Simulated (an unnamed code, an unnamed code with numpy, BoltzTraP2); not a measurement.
# Ca2SeO (invented, started as alpha-NaFeO2): deformation potentials from strained cells, part 2 of 2

What does a small strain do to the gap and valleys of Ca2SeO (invented, started as alpha-NaFeO2)? The cell was relaxed beforehand at this level; its volume lies 7.1 % under that of the starting entry.

unnamed code; DFT LDA, scalar-relativistic, plane waves, PAW.

So far. Step 5 (Strained cell: uniform, -0.5 %): The pressure is 1.25 GPa.

## (8) Strained cell: along z, +0.5 % (continued)

From the run's Fermi level; bands 1 to 21 are filled. Levels at the listed points:

| k1 | k2 | k3 | band 19 (eV) | band 20 (eV) | band 21 (eV) | band 22 (eV) | band 23 (eV) | band 24 (eV) |
| --- | --- | --- | --- | --- | --- | --- | --- | --- |
| 0 | 0.5 | 0.5 | -3.3 | -2.576 | -1.615 | 0.6145 | 3.894 | 4.087 |
| 0.5 | 0 | 0.5 | -3.3 | -2.576 | -1.615 | 0.6145 | 3.894 | 4.087 |
| 0.5 | 0.5 | 0 | -3.3 | -2.576 | -1.615 | 0.6145 | 3.894 | 4.087 |
| 0 | 0 | 0 | -2.057 | -0.6582 | -0.6582 | 1.478 | 2.836 | 2.836 |

## (9) Strained cell: along z, -0.5 %

The same strain reversed: the difference of the two runs gives the linear term.

The cell differs from the one that the last finished run ended in (a 6.556 → 6.497 Å, b 6.556 → 6.497 Å, c 6.556 → 6.497 Å, α 32.6 → 32.9°, β 32.6 → 32.9°, γ 32.6 → 32.9°).

input.yaml reads:

```yaml
crystal:
  lattice:
    - [1.8393031759, 1.0619221837, 6.1402418681]
    - [-1.8393031759, 1.0619221837, 6.1402418681]
    - [0.0, -2.1238443674, 6.1402418681]
  atoms:
    - { symbol: O, position: [1.0, 0.0, 0.0] }
    - { symbol: Se, position: [0.5, 0.5, 0.5] }
    - { symbol: Ca, position: [0.2645036892, 0.2645036892, 0.2645036892] }
    - { symbol: Ca, position: [0.7354963108, 0.7354963108, 0.7354963108] }
kpoints:
  mp_grid: { grid: [9, 9, 9] }
hamiltonian:
  xc: lda
scf:
  occupations: { method: gaussian, width: 0.01 }
  n_extra_bands: 8
output:
  forces: true
  stress: true
  eigenvalues: true
  eigenstates:
    kpoints: [[0.0, 0.5, 0.5], [0.5, 0.0, 0.5], [0.5, 0.5, 0.0], [0.0, 0.0, 0.0]]
  write_potential: true
  volumetric_format: npy
relax:
  adjacent_minimum: "off"
  f_tol: 0.002
  max_steps: 30
```

The run is started by

```bash
> dft run input.yaml --threads 2 --pin off --max-ram 5120MiB --backend cpu --events-out ev --progress --plain --runs-dir out
```

Numbers of over 12 decimals in the logs are rounded to 6 here.

The program printed:

```text
[...]
Crystal: 4 atoms, lattice volume = 71.959 Å³
Basis set: ecut = 420 eV, 1413 PW (Γ), FFT grids on a1−a2, a2, −a2+a3
Bands: 29, of which v1, the nominal top of the filled ones, is band 21 counted from 1 (20 counted from 0)
Symmetry: 12 space group operations
[...]
k-points: 85 of 729
[...]
--- Relaxed structure (3 steps of the walk, 2 accepted, 0 SCFs on fresh bases) ---
  F+E_penalty+E_count = -9490.92153041 eV   max|allowed force component| = 1.704e-5 eV/Å
  atoms:
    - { symbol: O, position: [1.000000, 0.0, 0.0] }
    - { symbol: Se, position: [0.5, 0.5, 0.5] }
    - { symbol: Ca, position: [0.264571, 0.264571, 0.264571] }
    - { symbol: Ca, position: [0.735429, 0.735429, 0.735429] }
[key lines of the parts left out:]
SCF converged after 6 iterations
Free energy (F): -9490.921530 eV
Fermi energy:    9.865160 eV
P = ⅓ Tr σ = 0.4083 GPa (4.083 kbar)
```

The job ended after 15 s (2 threads of Arm Neoverse V2, shared host; peak memory 0.43 GiB; 30 s of CPU time).

From the run's Fermi level; bands 1 to 21 are filled. Levels at the listed points:

| k1 | k2 | k3 | band 19 (eV) | band 20 (eV) | band 21 (eV) | band 22 (eV) | band 23 (eV) | band 24 (eV) |
| --- | --- | --- | --- | --- | --- | --- | --- | --- |
| 0 | 0.5 | 0.5 | -3.258 | -2.54 | -1.629 | 0.624 | 3.981 | 4.16 |
| 0.5 | 0 | 0.5 | -3.258 | -2.54 | -1.629 | 0.624 | 3.981 | 4.16 |
| 0.5 | 0.5 | 0 | -3.258 | -2.54 | -1.629 | 0.624 | 3.981 | 4.16 |
| 0 | 0 | 0 | -1.997 | -0.6682 | -0.6682 | 1.591 | 2.833 | 2.833 |

## (10) Deformation potentials

Levels of different cells share no zero. Differences between bands need none; single edges are taken against a deep semicore band.

This step: DFT LDA, scalar-relativistic, plane waves, PAW (unnamed code with numpy post-processing).

This step gave:

```
modulus for uniform scaling (Voigt)     : 80.4 GPa
conduction volume potential             : 1.889 eV, from the deepest semicore band
valence volume potential                : -1.349 eV, from the deepest semicore band
longitudinal constants                  : 131.3, 131.3, 145.1 GPa, along x, y and z of the run's Cartesian frame, ions relaxed
effective acoustic potentials           : 2.04, 3.81 eV, electrons and holes, as the scattering model takes them: the volume part, with a shear part where a uniaxial potential or b and d were obtained; below cubic symmetry the r.m.s. over the strain directions that were run, each counted once
bulk modulus                            : 80.4 GPa
volume deformation potential of the gap : 3.238 eV, dE_gap/dlnV
pressure coefficient of the gap         : -41 meV/GPa
```

Central differences at +-0.005; hydro per unit volume strain; mean over a degenerate set; potential at the nuclei: smooth potential under a Gaussian of 0.2 Å, mean over atoms; neither reference gives absolute potentials. Deformation, by row:

| strain | band | point | kx (Å⁻¹) | ky (Å⁻¹) | kz (Å⁻¹) | dE/d(strain), from the electrostatic potential at the nuclei (eV) | the same from the deepest semicore band (eV) | lowest branch less the mean (eV) | highest branch less the mean (eV) |
| --- | --- | --- | --- | --- | --- | --- | --- | --- | --- |
| hydro | conduction | F | 0.854 | 0.493 | -0.339 | - | 1.889 | - | - |
| hydro | valence | Γ | 0 | 0 | 0 | - | -1.349 | 0 | 0 |
| xx | conduction | F | 0.854 | 0.493 | -0.339 | - | 3.424 | - | - |
| xx | conduction | F | 0 | -0.986 | -0.339 | - | 1.095 | - | - |
| xx | valence | Γ | 0 | 0 | 0 | - | -3.186 | -3.672 | 3.672 |
| zz | conduction | F | 0.854 | 0.493 | -0.339 | - | 0.369 | - | - |
| zz | valence | Γ | 0 | 0 | 0 | - | 2.324 | 0 | 0 |

One per cent more volume, by uniform scaling, moves the gap of 1.28 eV by +32 meV.

## (11) Outcome

```yaml
modulus_for_uniform_scaling_voigt: 80.4 GPa
conduction_volume_potential: 1.889 eV, from the deepest semicore band
valence_volume_potential: -1.349 eV, from the deepest semicore band
longitudinal_constants: 131.3, 131.3, 145.1 GPa, along x, y and z of the run's Cartesian frame, ions relaxed
effective_acoustic_potentials: 2.04, 3.81 eV, electrons and holes, as the scattering model takes them: the volume part, with a shear part where a uniaxial potential or b and d were obtained; below cubic symmetry the r.m.s. over the strain directions that were run, each counted once
bulk_modulus: 80.4 GPa
volume_deformation_potential_of_the_gap: 3.238 eV, dE_gap/dlnV
pressure_coefficient_of_the_gap: -41 meV/GPa
```

**Reading.** The gap changes by 3.24 eV per unit of uniform volume strain, and by -41 meV per GPa of hydrostatic pressure. Uniform shrinking of the cell narrows the gap. Differences between bands need no reference. Shifts of a single edge depend on the reference, and the one used here is not absolute. Spin–orbit coupling is left out, which can shift and split bands of the heavier elements. The structure was built on a prototype and is not known to exist; its stability against other structures was not tested.

[Launcher and loader lines and one remark on files are left out of these logs.]

[Logs are printed without paths, hosts, clocks, repeated set-up lines and the standing remarks that a program may print on its own settings, such as how far it seeks lower states.]

[Hosts, paths, dates, database ids (printed as entryN), source tags and the programs' standing remarks are cut or masked in the printed files.]
